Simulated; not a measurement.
**SiGe (model cell, started as CsCl type): phonon inputs changed**

Aim: a phonon run on SiGe (model cell, started as CsCl type) at the usual settings, then tests of other inputs against it.

Program: an electronic-structure code. Level of theory: DFT LDA, scalar-relativistic, plane waves, PAW. Results are calculated unless marked as measured.

This is a report of a sequence of runs, with most program output left out.

The structure was built from a prototype and need not be the compound's stable phase.

## Step 1: Set-up

Symmetry: Pm-3m, No. 221, cubic system. Conventional cell: a = 3.184 Å, b = 3.184 Å, c = 3.184 Å, α = 90.00°, β = 90.00°, γ = 90.00°. Ge has 8 Si at 2.76 Å nearest. Nearest to Si lie 8 Ge at 2.76 Å. Farther neighbours are not listed.

Coordinates:

```cif
data_structure
_symmetry_space_group_name_H-M 'P 1'
_symmetry_Int_Tables_number 1
_cell_length_a 3.1840
_cell_length_b 3.1840
_cell_length_c 3.1840
_cell_angle_alpha 90.000
_cell_angle_beta 90.000
_cell_angle_gamma 90.000
_cell_volume 32.28
loop_
_atom_site_label
_atom_site_type_symbol
_atom_site_fract_x
_atom_site_fract_y
_atom_site_fract_z
_atom_site_occupancy
Ge1 Ge 0.00000 0.00000 0.00000 1
Si2 Si 0.50000 0.50000 0.50000 1
```

## Step 2: Modes at Γ

The cell comes from relaxations at this level that are not shown. The zone centre comes first: it holds the modes that light can see, as far as symmetry allows. No field response is asked, since the mesh shows no gap.

Contents of input.yaml:

```yaml
crystal:
  lattice:
    - [3.1839675854, 0.0, 0.0]
    - [0.0, 3.1839675854, 0.0]
    - [0.0, 0.0, 3.1839675854]
  atoms:
    - { symbol: Ge, position: [0.0, 0.0, 0.0] }
    - { symbol: Si, position: [0.5, 0.5, 0.5] }
kpoints:
  mp_grid: { grid: [12, 12, 12] }
hamiltonian:
  xc: lda
scf:
  occupations: { method: methfessel_paxton, width: 0.15 }
output:
  eigenvalues: true
phonons:
  method: dfpt
```

Launch:

```bash
$ dft run input.yaml --threads 4 --pin off --max-ram 7168MiB --backend cpu --events-out ev --progress --plain --runs-dir out
```

Run time: 6.5 s. Hardware: 4 threads of Arm Neoverse V2, shared host; peak memory 0.56 GiB; 24 s of CPU time.

Numbers from this step:

- volume per atom: 16.14 Å³
- gap on the k-mesh: 0 eV
- sum-rule residual before enforcement: 2.87e-5 eV/Å²
- point group: m-3m
- highest optical mode at the zone centre (no LO-TO term): 174.8 cm⁻¹
- lowest optical zone-centre mode: 174.8 cm⁻¹

Patterns of degenerate modes are one choice out of their space. The modes at Γ (shares of kinetic energy by element, %):

```
mode  frequency (cm⁻¹)  symmetry  Ge %  Si %
   1               0.0  acoustic    72    28
   2               0.0  acoustic    72    28
   3               0.0  acoustic    72    28
   4             174.8       T1u    28    72
   5             174.8       T1u    28    72
   6             174.8       T1u    28    72
```

Displacements in mode 6 (174.8 cm⁻¹), the largest set to 1:
```
Ge1  0.00  0.00 -0.39
Si2  0.00  0.00  1.00
```

Before it was imposed, the acoustic sum rule was missed by 2.9e-5 eV/Å². Small misses are needed for a sound result but don't prove that mesh and cutoff are converged. The lowest optical mode is real, 175 cm⁻¹.

## Step 3: Phonons on a q mesh

Stability and thermal properties need the whole zone. Linear response on a 4×4×4 q mesh gives force constants as far as a supercell of that size would.

Edit input.yaml of step 2 so:

```diff
@@ -18 +18,8 @@
   method: dfpt
+  qmesh: [4, 4, 4]
+  temperatures: { t_max: 1000, t_step: 50 }
+  qpath:
+    path:
+      - [[0.0, 0.0, 0.0], [0.0, 0.5, 0.0], [0.5, 0.5, 0.0], [0.0, 0.0, 0.0], [0.5, 0.5, 0.5], [0.0, 0.5, 0.0]]
+      - [[0.5, 0.5, 0.5], [0.5, 0.5, 0.0]]
+    npoints: 10
```

It took 2.6 min on 4 threads; peak memory 1.4 GiB.

This step gave:

```yaml
sum_rule_residual_before_enforcement: 3.33e-5 eV/Å²
lowest_frequency_on_the_path: -96.37 cm⁻¹
highest_frequency_on_the_path_or_at_a_solved_wavevector: 195.3 cm⁻¹
lowest_mode_on_the_q_mesh_acoustic_modes_at_gamma_apart: -91.55 cm⁻¹
```

Frequencies (cm⁻¹) solved at each irreducible wavevector; negative means imaginary. Frequencies by wavevector, by row:

```
q in reciprocal lattice units  star  mode 1  mode 2  mode 3  mode 4  mode 5  mode 6
                        0 0 0     1       0       0       0   174.8   174.8   174.8
                     0 0 0.25     6    44.5    44.5    94.3   133.1   133.1   142.6
                     0 0 -0.5     3    66.2    66.2   117.6   129.1   129.1   134.3
                  0 0.25 0.25    12    18.5    48.6    80.2   127.9   162.5   185.3
                  0 0.25 -0.5    12      38    47.2    65.9    81.9   180.6   182.6
                  0 -0.5 -0.5     3     -65   -61.3    16.4    16.4   167.8   167.8
               0.25 0.25 0.25     8   -91.5    60.1    60.1   147.8   147.8   152.5
               0.25 0.25 -0.5    12   -28.3   -25.8   101.5   140.1   164.1   176.9
               0.25 -0.5 -0.5     6    65.3      77    84.6    84.6   187.6   187.6
               -0.5 -0.5 -0.5     1   141.9   141.9   141.9   194.8   194.8   194.8
```

Symmetry leaves 10 wavevectors to solve. The lowest mode among them, the acoustic zeros apart, lies at q = (0.25, 0.25, 0.25) and is imaginary, 91.5i cm⁻¹, so the energy falls along it. Between them the interpolated path dips to 96i cm⁻¹.

## Step 4: Test: SCF threshold 1e-05 eV

The change under test: SCF threshold 1e-05 eV. Left out, the threshold of a response run is 1e-10 eV or tighter, since second derivatives need a tighter ground state than energies do; the typed value is looser. Against the base run the input also has a 2×2×2 q mesh and a cap on SCF iterations.

Edit input.yaml of step 3 so:

```diff
@@ -14,2 +14,4 @@
   occupations: { method: methfessel_paxton, width: 0.15 }
+  max_iter: 80
+  convergence: { dr2_threshold: 1.0e-05 }
 output:
@@ -18,3 +20,3 @@
   method: dfpt
-  qmesh: [4, 4, 4]
+  qmesh: [2, 2, 2]
   temperatures: { t_max: 1000, t_step: 50 }
```

Wall time 30 s (4 threads); peak memory 0.72 GiB; 1.9 min of CPU time.

This step gave:

```yaml
sum_rule_residual_before_enforcement: 0.02502 eV/Å²
lowest_frequency_on_the_path: -65.02 cm⁻¹
highest_frequency_on_the_path_or_at_a_solved_wavevector: 194.8 cm⁻¹
lowest_mode_on_the_q_mesh_acoustic_modes_at_gamma_apart: -65.02 cm⁻¹
```

Frequencies (cm⁻¹) solved at each irreducible wavevector; negative means imaginary. Frequencies by wavevector, by row:

```
q in reciprocal lattice units  star  mode 1  mode 2  mode 3  mode 4  mode 5  mode 6
                        0 0 0     1       0       0       0   174.8   174.8   174.8
                     0 0 -0.5     3    66.2    66.2   117.6   129.1   129.1   134.3
                  0 -0.5 -0.5     3     -65   -61.2    16.4    16.4   167.8   167.8
               -0.5 -0.5 -0.5     1   141.9   141.9   141.9   194.8   194.8   194.8
```

Patterns of degenerate modes are one choice out of their space. The modes at Γ (shares of kinetic energy by element, %):

(Unchanged from step 2.)

With SCF threshold 1e-05 eV the modes at Γ move by less than 0.1 cm⁻¹.

## Step 5: Test: listed wavevectors

The change under test: listed wavevectors. Wavevectors can be solved one by one, with no interpolation.

input.yaml, the sections that differ from step 4:

```yaml
scf:
  occupations: { method: methfessel_paxton, width: 0.15 }
phonons:
  method: dfpt
  qpoints: [[0.5, 0, 0], [0.5, 0.5, 0], [0.25, 0, 0]]
# crystal, kpoints, hamiltonian, output: as in step 4
```

Wall time 40 s (4 threads); peak memory 0.96 GiB.

Numbers from this step:

```yaml
sum_rule_residual_before_enforcement: 3.33e-5 eV/Å²
```

Frequencies (cm⁻¹) solved at each listed wavevector; negative means imaginary. Points related by symmetry give equal rows. Frequencies by wavevector, by row:

```
q in reciprocal lattice units  mode 1  mode 2  mode 3  mode 4  mode 5  mode 6
                      0.5 0 0    66.2    66.2   117.6   129.1   129.1   134.3
                    0.5 0.5 0     -65   -61.3    16.4    16.4   167.8   167.8
                     0.25 0 0    44.5    44.5    94.3   133.1   133.1   142.6
```

Patterns of degenerate modes are one choice out of their space. The modes at Γ (shares of kinetic energy by element, %):

(Unchanged from step 2.)

Solved one by one, the lowest modes are 66.2 cm⁻¹ at q = (0.5, 0, 0), -65.0 cm⁻¹ at q = (0.5, 0.5, 0) and 44.5 cm⁻¹ at q = (0.25, 0, 0).

## Step 6: Test: a typed displacement of 0.08 Å

The change under test: a typed displacement of 0.08 Å. A short step drowns in force noise and a long one picks up anharmonic terms. Against the base run the input also has finite displacements, to which this key belongs, in place of linear response, in a 2×2×2 supercell.

input.yaml, the sections that differ from step 5:

```yaml
phonons:
  method: fd
  supercell: [2, 2, 2]
  temperatures: { t_max: 1000, t_step: 50 }
  qpath:
    path:
      - [[0.0, 0.0, 0.0], [0.0, 0.5, 0.0], [0.5, 0.5, 0.0], [0.0, 0.0, 0.0], [0.5, 0.5, 0.5], [0.0, 0.5, 0.0]]
      - [[0.5, 0.5, 0.5], [0.5, 0.5, 0.0]]
    npoints: 10
  amplitude: 0.08
# crystal, kpoints, hamiltonian, scf, output: as in step 5
```

Run time: 60 s. Hardware: 4 threads; peak memory 1.4 GiB.

The run was cut off at the time limit after its SCF cycle had converged; no result of it is taken.

The program's message: “Warning: RAYON”

## Step 7: Outcome

| Quantity | Value |
| --- | --- |
| highest optical mode at the zone centre (no LO-TO term), base | 175 cm⁻¹ |
| lowest optical zone-centre mode, base | 175 cm⁻¹ |
| highest optical mode at the zone centre (no LO-TO term), SCF threshold 1e-05 eV | 175 cm⁻¹ |
| lowest optical zone-centre mode, SCF threshold 1e-05 eV | 175 cm⁻¹ |
| highest optical mode at the zone centre (no LO-TO term), listed wavevectors | 175 cm⁻¹ |
| lowest optical zone-centre mode, listed wavevectors | 175 cm⁻¹ |

In words: With SCF threshold 1e-05 eV the modes at Γ move by less than 0.1 cm⁻¹. Solved one by one, the lowest modes are 66.2 cm⁻¹ at q = (0.5, 0, 0), -65.0 cm⁻¹ at q = (0.5, 0.5, 0) and 44.5 cm⁻¹ at q = (0.25, 0, 0). With a typed displacement of 0.08 Å the run was stopped at its time limit after 60 s, which says nothing on the setting. The base run itself has imaginary modes: it ran to its end, but the structure is not a minimum. With no gap, or one that is small against the smearing, the frequencies hang on the k mesh and the smearing, most of all near Kohn anomalies. The starting cell was built on a prototype and not taken from a measurement, so the phase need not exist. These are harmonic frequencies at zero temperature: anharmonic shifts, linewidths and thermal expansion are left out.

[Logs are printed without paths, hosts, clocks, repeated set-up lines and the standing remarks that a program may print on its own settings, such as how far it seeks lower states.]

[Hosts, paths, dates, database ids (printed as entryN), source tags and the programs' standing remarks are cut or masked in the printed files.]
